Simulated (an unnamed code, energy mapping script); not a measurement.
# CoTe in the NiAs structure: energy mapping under PBE+U (3.5 eV), part 2 of 2

How strongly do the moments of CoTe in the NiAs structure couple under PBE+U (3.5 eV)? The plan is to run several orders and fit a Heisenberg model.

PBE with U = 3.5 eV on Co d, ortho-atomic projectors; plane waves, U on orthogonalised atomic orbitals unless named otherwise, collinear spin, no spin–orbit coupling.

So far. Step 4 (Run 1 (parallel; cell A, 4 atoms)): The run ends ferromagnetic.

## (5) Compensated +− start in cell A (4 atoms)

This order reverses 2 of the 2 neighbours at 2.64 Å and 0 of the 6 neighbours at 4.16 Å, counted for an average magnetic atom.

The input, input.yaml:

```yaml
crystal:
  lattice:
    - [4.161063523, 0.0, 0.0]
    - [-2.080531761, 3.603586718, 0.0]
    - [0.0, 0.0, 5.271396551]
  atoms:
    - { symbol: Co, position: [0.0, 0.0, 0.0], spin: 3.0 }
    - { symbol: Co, position: [0.0, 0.0, 0.5], spin: -3.0 }
    - { symbol: Te, position: [0.333333333, 0.666666667, 0.25] }
    - { symbol: Te, position: [0.666666667, 0.333333333, 0.75] }
magnetization:
  spin_polarized: true
kpoints:
  mp_grid: { grid: [7, 7, 5] }
hamiltonian:
  xc: pbe
  hubbard:
    sites:
      - { species: Co, l: d, u_eff: 3.5 }
      - { site: 0, l: d, u_eff: 3.5, starting_ns: [{ spin: up, occupation_matrix: co1_major }, { spin: down, occupation_matrix: co1_minor }] }
      - { site: 1, l: d, u_eff: 3.5, starting_ns: [{ spin: up, occupation_matrix: co2_minor }, { spin: down, occupation_matrix: co2_major }] }
    projectors: ortho-atomic
    occupation_matrices:
      co1_major:
        matrix:
          - [0.953, 0.0, 0.0, 0.0, 0.0]
          - [0.0, 0.963, 0.0, 0.0, -0.02]
          - [0.0, 0.0, 0.963, -0.02, 0.0]
          - [0.0, 0.0, -0.02, 0.95, 0.0]
          - [0.0, -0.02, 0.0, 0.0, 0.95]
      co1_minor:
        matrix:
          - [0.924, 0.0, 0.0, 0.0, 0.0]
          - [0.0, 0.41, 0.0, 0.0, -0.374]
          - [0.0, 0.0, 0.41, -0.374, 0.0]
          - [0.0, 0.0, -0.374, 0.698, 0.0]
          - [0.0, -0.374, 0.0, 0.0, 0.698]
      co2_major:
        matrix:
          - [0.953, 0.0, 0.0, 0.0, 0.0]
          - [0.0, 0.963, 0.0, 0.0, 0.02]
          - [0.0, 0.0, 0.963, 0.02, 0.0]
          - [0.0, 0.0, 0.02, 0.95, 0.0]
          - [0.0, 0.02, 0.0, 0.0, 0.95]
      co2_minor:
        matrix:
          - [0.924, 0.0, 0.0, 0.0, 0.0]
          - [0.0, 0.41, 0.0, 0.0, 0.374]
          - [0.0, 0.0, 0.41, 0.374, 0.0]
          - [0.0, 0.0, 0.374, 0.698, 0.0]
          - [0.0, 0.374, 0.0, 0.0, 0.698]
scf:
  occupations: { method: fermi_dirac, width: 0.05 }
output:
  eigenvalues: true
  write_density: true
  write_potential: true
  elf: true
  volumetric_format: npy
```

On the command line:

```sh
$ dft run input.yaml --threads 4 --pin off --max-ram 8192MiB --backend cpu --events-out ev --progress --plain --runs-dir out
```

Numbers of over 12 decimals in the logs are rounded to 6 here.

What it wrote:

```text
[...]
Crystal: 4 atoms, lattice volume = 79.043 Å³
Basis set: ecut = 420 eV, 1535 PW (Γ)
Bands: 44, of which v1, the nominal top of the filled ones, is band 33 counted from 1 (32 counted from 0)
Symmetry: 12 space group operations
[...]
k-points: 32 of 245
[...]
Starting moments: Σ|m| = 6 μB on 2 of 4 sites
Starting magnetic order: altermagnet, g-wave, bulk spin-momentum locking; spin-degenerate planes through Γ normal to [0 0 1], [1 -1 0], [1 2 0], [2 1 0] of the run's lattice
[...]
SCF iter   1: F=—  HF=-24210.182954 eV  |F-HF|=—  |Δ(HF+E_count)|=         —  Δρ=1.38e-1 (↑1.38e-1 ↓1.38e-1)  dr2=2.46e1  dr2_m=7.97e0  M=-0.000 μB ∫|m|=2.775 μB  β_m=0.30  ethr=3.10e-3  ⟨swp⟩=6.0  Hψ=10579  notcnv=0  defer=33
[...]
SCF iter  17: F=-24208.650109 eV  HF=-24208.650109 eV  |F-HF|=1.87e-8  |Δ(HF+E_count)|=   4.88e-8  Δρ=3.53e-6 (↑2.82e-6 ↓3.53e-6)  dr2=3.17e-8  dr2_m=5.73e-10  M=-0.000 μB ∫|m|=3.637 μB  ethr=1.52e-10  ⟨swp⟩=9.0  Hψ=9649  notcnv=0
SCF 1 converged in 17 iterations: F = -24208.650109 eV  dr2 = 3.17e-8
[...]
SCF converged after 17 iterations
Magnetization: -0.0000 μB (33.0000 up, 33.0000 down)
Absolute magnetization: 3.6411 μB (∫|ρ↑−ρ↓|, with the PAW one-centre terms)
[...]
Per-site moments (μB) at R_I (Å): [(1.663184, 1.087226), (-1.663189, 1.087226), (9.077294822274447e-7, 1.130296), (9.07729482327196e-7, 1.130296)]
Free energy (F): -24208.650109 eV
[...]
Internal energy: -24208.632836 eV  (E = F + TS)
E sigma→0 (E₀):  -24208.641472 eV
Entropy (-TS):   -0.017273 eV (-4.318 meV/atom)
Fermi energy:    13.111162 eV
[...]
--- Specified on-site occupations, and those of the state reported ---
  electrons in the specified blocks: 15.8380 specified, 15.8096 found
[...]
--- Band table (eV; the first three rows and the last of 64) ---
  k-point 0 ↑: bands = [... 29 lower, 12.3405, 12.7574, 12.7574, 12.8494, 14.6653, 15.4140, 16.0418, 16.0418, ... 7 higher]
  k-point 1 ↑: bands = [... 29 lower, 12.0733, 12.4805, 13.0942, 13.0942, 13.6370, 15.9175, 16.1111, 16.1111, ... 7 higher]
  k-point 2 ↑: bands = [... 29 lower, 11.8599, 11.8599, 12.2218, 13.4173, 13.4173, 16.2650, 16.2650, 16.9481, ... 7 higher]
  k-point 31 ↓: bands = [... 29 lower, 11.2356, 11.5681, 11.7247, 13.1834, 13.4466, 16.1787, 16.5826, 18.4601, ... 7 higher]
Occupation matrices written to <dir>
```

The job ended after 5.9 s (4 threads of Arm Neoverse V1, shared host; peak memory 0.53 GiB; 23 s of CPU time).

Spin moment in the sphere by atom:

```csv
atom,spin moment in the sphere (μB)
Co1,1.66
Co2,-1.66
Te3,0.00
Te4,0.00
```

The run ends antiferromagnetic, 223.35 meV a magnetic atom above the parallel order of its cell (energies taken at zero occupation width, not the printed F).

Spin density in the ac plane at fractional y = 0.000, with atoms of Co within 0.2 Å of it.

Ten even steps from '_' (-4.9 e/Å³) to '@' (5.3 e/Å³), each cell a mean:
```
##**++==================++**
++++====================++++
============================
============================
============================
============================
============================
..--======================::
__::======================::
----======================--
============================
============================
============================
============================
============================
**++++==================++**
@@**====================++##
```
Columns run along a (4.2 Å), rows up along c (5.3 Å). Atoms in or near the plane, at fractional coordinates: Co at (0.00, 0.00), Co at (0.00, 0.50).

ELF in the ac plane at fractional y = 0.000, with atoms of Co within 0.2 Å of it. It is the smooth field of the valence electrons, not physical close to the nuclei.

Values, 17 rows by 14 columns, each cell a mean:
```
0.90 0.72 0.29 0.17 0.21 0.26 0.27 0.27 0.27 0.25 0.18 0.18 0.44 0.79
0.54 0.37 0.16 0.15 0.27 0.37 0.41 0.41 0.40 0.35 0.21 0.14 0.23 0.43
0.25 0.19 0.15 0.22 0.40 0.50 0.52 0.51 0.52 0.48 0.32 0.19 0.15 0.21
0.23 0.22 0.25 0.33 0.49 0.55 0.54 0.53 0.55 0.54 0.42 0.30 0.23 0.23
0.22 0.22 0.24 0.32 0.48 0.55 0.54 0.53 0.55 0.54 0.42 0.29 0.22 0.22
0.28 0.20 0.14 0.20 0.37 0.48 0.51 0.50 0.51 0.46 0.30 0.18 0.15 0.23
0.58 0.40 0.17 0.14 0.27 0.36 0.40 0.40 0.39 0.34 0.21 0.14 0.24 0.46
0.94 0.77 0.32 0.17 0.21 0.25 0.25 0.25 0.25 0.24 0.18 0.19 0.48 0.84
0.96 0.82 0.35 0.18 0.20 0.24 0.23 0.22 0.23 0.23 0.18 0.21 0.53 0.89
0.76 0.56 0.22 0.15 0.23 0.30 0.33 0.33 0.33 0.29 0.19 0.15 0.33 0.63
0.34 0.24 0.14 0.17 0.34 0.44 0.48 0.48 0.48 0.42 0.27 0.15 0.16 0.28
0.22 0.19 0.19 0.28 0.45 0.53 0.53 0.52 0.54 0.52 0.38 0.25 0.18 0.20
0.24 0.24 0.27 0.34 0.50 0.56 0.54 0.53 0.55 0.55 0.44 0.32 0.25 0.24
0.22 0.19 0.18 0.27 0.44 0.52 0.53 0.52 0.54 0.51 0.37 0.24 0.17 0.20
0.39 0.27 0.14 0.16 0.32 0.42 0.47 0.46 0.46 0.40 0.25 0.14 0.17 0.31
0.81 0.61 0.24 0.15 0.23 0.29 0.31 0.31 0.31 0.28 0.18 0.16 0.36 0.68
0.97 0.84 0.37 0.19 0.20 0.23 0.22 0.22 0.23 0.23 0.18 0.21 0.55 0.90
```
Columns run along a (4.2 Å), rows up along c (5.3 Å). Atoms in or near the plane, at fractional coordinates: Co at (0.00, 0.00), Co at (0.00, 0.50).

## (6) Order 3: parallel, cell B of 8 atoms

The parallel order again, as the reference for this cell.

input.yaml, as its differences from that of step 5:

```diff
@@ -2,10 +2,14 @@
   lattice:
-    - [4.161063523, 0.0, 0.0]
-    - [-2.080531761, 3.603586718, 0.0]
-    - [0.0, 0.0, 5.271396551]
+    - [-4.161063523, 0.0, 0.0]
+    - [0.0, 0.0, -5.271396551]
+    - [-1.0e-09, -7.207173436, 0.0]
   atoms:
+    - { symbol: Co, position: [0.5, 0.0, 0.5], spin: 3.0 }
     - { symbol: Co, position: [0.0, 0.0, 0.0], spin: 3.0 }
-    - { symbol: Co, position: [0.0, 0.0, 0.5], spin: -3.0 }
-    - { symbol: Te, position: [0.333333333, 0.666666667, 0.25] }
-    - { symbol: Te, position: [0.666666667, 0.333333333, 0.75] }
+    - { symbol: Co, position: [0.5, 0.5, 0.5], spin: 3.0 }
+    - { symbol: Co, position: [0.0, 0.5, 0.0], spin: 3.0 }
+    - { symbol: Te, position: [0.500000001, 0.75, 0.166666666] }
+    - { symbol: Te, position: [0.0, 0.75, 0.666666666] }
+    - { symbol: Te, position: [0.0, 0.25, 0.333333334] }
+    - { symbol: Te, position: [0.499999999, 0.25, 0.833333334] }
 magnetization:
@@ -13,3 +17,3 @@
 kpoints:
-  mp_grid: { grid: [7, 7, 5] }
+  mp_grid: { grid: [6, 5, 4] }
 hamiltonian:
@@ -20,3 +24,5 @@
       - { site: 0, l: d, u_eff: 3.5, starting_ns: [{ spin: up, occupation_matrix: co1_major }, { spin: down, occupation_matrix: co1_minor }] }
-      - { site: 1, l: d, u_eff: 3.5, starting_ns: [{ spin: up, occupation_matrix: co2_minor }, { spin: down, occupation_matrix: co2_major }] }
+      - { site: 1, l: d, u_eff: 3.5, starting_ns: [{ spin: up, occupation_matrix: co1_major }, { spin: down, occupation_matrix: co1_minor }] }
+      - { site: 2, l: d, u_eff: 3.5, starting_ns: [{ spin: up, occupation_matrix: co2_major }, { spin: down, occupation_matrix: co2_minor }] }
+      - { site: 3, l: d, u_eff: 3.5, starting_ns: [{ spin: up, occupation_matrix: co2_major }, { spin: down, occupation_matrix: co2_minor }] }
     projectors: ortho-atomic
@@ -55,5 +61 @@
   eigenvalues: true
-  write_density: true
-  write_potential: true
-  elf: true
-  volumetric_format: npy
```

What it wrote:

```text
[...]
Crystal: 8 atoms, lattice volume = 158.087 Å³
Basis set: ecut = 420 eV, 3081 PW (Γ)
Bands: 87, of which v1, the nominal top of the filled ones, is band 66 counted from 1 (65 counted from 0)
Symmetry: 16 space group operations
[...]
k-points: 36 of 120
[...]
Starting moments: Σ|m| = 12 μB on 4 of 8 sites
[...]
k-point 1 ↑: bands = [... 62 lower, 11.3363, 11.3647, 11.4278, 11.9711, 12.2089, 13.3531, 13.5821, 14.1956, ... 17 higher]
  k-point 2 ↑: bands = [... 62 lower, 11.2249, 11.2249, 11.9614, 11.9614, 12.3681, 12.3681, 14.2061, 14.2061, ... 17 higher]
  k-point 35 ↓: bands = [... 62 lower, 12.7468, 12.7468, 15.4215, 15.4215, 15.6540, 15.6540, 15.6841, 15.6841, ... 17 higher]
Occupation matrices written to <dir>
[key lines of the parts left out:]
SCF converged after 17 iterations
Magnetization: 5.4366 μB (68.7183 up, 63.2817 down)
Free energy (F): -48418.181937 eV
Fermi energy:    13.154294 eV
```

Wall time 33 s (4 threads); peak memory 1.2 GiB.

The run ends ferromagnetic. For each magnetic atom its energy differs from the parallel run of the first cell by 2.93 meV, an error that one common reference would have brought in.

## (7) Compensated +−−+ start in cell B (8 atoms)

This order reverses 2 of the 2 neighbours at 2.64 Å and 4 of the 6 neighbours at 4.16 Å, counted for an average magnetic atom.

input.yaml, as its differences from that of step 6:

```diff
@@ -7,4 +7,4 @@
     - { symbol: Co, position: [0.5, 0.0, 0.5], spin: 3.0 }
-    - { symbol: Co, position: [0.0, 0.0, 0.0], spin: 3.0 }
-    - { symbol: Co, position: [0.5, 0.5, 0.5], spin: 3.0 }
+    - { symbol: Co, position: [0.0, 0.0, 0.0], spin: -3.0 }
+    - { symbol: Co, position: [0.5, 0.5, 0.5], spin: -3.0 }
     - { symbol: Co, position: [0.0, 0.5, 0.0], spin: 3.0 }
@@ -24,4 +24,4 @@
       - { site: 0, l: d, u_eff: 3.5, starting_ns: [{ spin: up, occupation_matrix: co1_major }, { spin: down, occupation_matrix: co1_minor }] }
-      - { site: 1, l: d, u_eff: 3.5, starting_ns: [{ spin: up, occupation_matrix: co1_major }, { spin: down, occupation_matrix: co1_minor }] }
-      - { site: 2, l: d, u_eff: 3.5, starting_ns: [{ spin: up, occupation_matrix: co2_major }, { spin: down, occupation_matrix: co2_minor }] }
+      - { site: 1, l: d, u_eff: 3.5, starting_ns: [{ spin: up, occupation_matrix: co1_minor }, { spin: down, occupation_matrix: co1_major }] }
+      - { site: 2, l: d, u_eff: 3.5, starting_ns: [{ spin: up, occupation_matrix: co2_minor }, { spin: down, occupation_matrix: co2_major }] }
       - { site: 3, l: d, u_eff: 3.5, starting_ns: [{ spin: up, occupation_matrix: co2_major }, { spin: down, occupation_matrix: co2_minor }] }
```

What it wrote:

```text
[...]
Crystal: 8 atoms, lattice volume = 158.087 Å³
Basis set: ecut = 420 eV, 3081 PW (Γ)
Bands: 87, of which v1, the nominal top of the filled ones, is band 66 counted from 1 (65 counted from 0)
Symmetry: 8 space group operations
[...]
k-points: 36 of 120
[...]
Starting moments: Σ|m| = 12 μB on 4 of 8 sites
[...]
k-point 1 ↑: bands = [... 62 lower, 12.4106, 12.8901, 12.8973, 13.0488, 13.6332, 14.3124, 15.5747, 15.6215, ... 17 higher]
  k-point 2 ↑: bands = [... 62 lower, 12.6058, 12.6058, 13.0099, 13.0099, 13.8243, 13.8243, 15.7567, 15.7567, ... 17 higher]
  k-point 35 ↓: bands = [... 62 lower, 11.7661, 11.7661, 12.3670, 12.3670, 13.4655, 13.4655, 15.5868, 15.5868, ... 17 higher]
Occupation matrices written to <dir>
[key lines of the parts left out:]
SCF converged after 18 iterations
Magnetization: 0.0000 μB (66.0000 up, 66.0000 down)
Free energy (F): -48417.933583 eV
Fermi energy:    13.065128 eV
```

The job ended after 19 s (4 threads; peak memory 1.1 GiB; 74 s of CPU time).

The run ends antiferromagnetic, 60.23 meV a magnetic atom above the parallel order of its cell (energies taken at zero occupation width, not the printed F).

## (8) The fit

Each energy difference is a sum of couplings weighted by the pairs that the order reverses. A few near shells are fitted to the differences by least squares. Energies are those extrapolated to zero occupation width, not the free energies F.

The orders side by side; each is measured from the parallel order in the same cell and on the same mesh:

```csv
order,atoms,energy (meV a magnetic atom),moments (μB),moments kept as typed,"opposed neighbours at 2.64, 4.16 Å"
parallel in cell A,4,0.00,1.63,yes,"0, 0"
compensated +− in cell A,4,223.35,1.66,yes,"2, 0"
parallel in cell B,8,0.00,1.63,yes,"0, 0"
compensated +−−+ in cell B,8,60.23,1.67,yes,"2, 4"
```

The Heisenberg fit (each pair counts twice, positive J is ferromagnetic):

```csv
pair,distance (Å),neighbours,J (meV)
Co–Co,2.64,2,55.8
Co–Co,4.16,6,-20.4
```

These orders cannot tell some unfitted shells from fitted ones: the value at 2.64 Å holds J(2.64) + 6 J(4.93) and the value at 4.16 Å holds J(4.16) − 2 J(4.93) + 2 J(6.72); other unfitted shells add to the values wholly or in part. No temperature is drawn.

## (9) Outcome

```json
{"lowest order tried": "parallel", "largest fitted value (a combination of shells), Co–Co at 2.64 Å": "55.8 meV"}
```

What this shows: Of the orders tried, CoTe in the NiAs structure prefers parallel moments under PBE+U (3.5 eV). Orders that were not tried, spirals among them, may lie lower. The largest fitted value is 56 meV, at 2.64 Å. It is a combination of shells that these orders cannot split, so neither its size nor its sign can be laid on that pair alone. The orders also reverse pairs at 4.93 Å, which are not fitted, so the fitted values hold their part too. No fitted order reverses the pairs at 5.27 Å, so their coupling is unknown and is set to zero in the model. 2 energy differences fix 2 couplings with none to spare, so the fit tests nothing. In the fitted orders moments change by up to 2.8 % against the parallel run of the same cell, so their size stays put. Every order is gapless on its mesh at this level. In a metal exchange reaches farther, and a short model of fixed moments is less apt. With a near shell that the orders cannot separate, no temperature is given. The cell was built from a prototype and relaxed; a distortion that needs a larger cell, or another structure that the compound may prefer, is not captured.

[Logs and program files are shortened in this print: banners, set-up blocks, solver, clock and traceback lines can be left out without a mark of their own.]

[Logs are printed without paths, hosts, clocks, repeated set-up lines and the standing remarks that a program may print on its own settings, such as how far it seeks lower states.]

[Hosts, paths, dates, database ids (printed as entryN), source tags and the programs' standing remarks are cut or masked in the printed files.]

[Where a cell is said to come from a database of computed structures, the database is the Materials Project.]
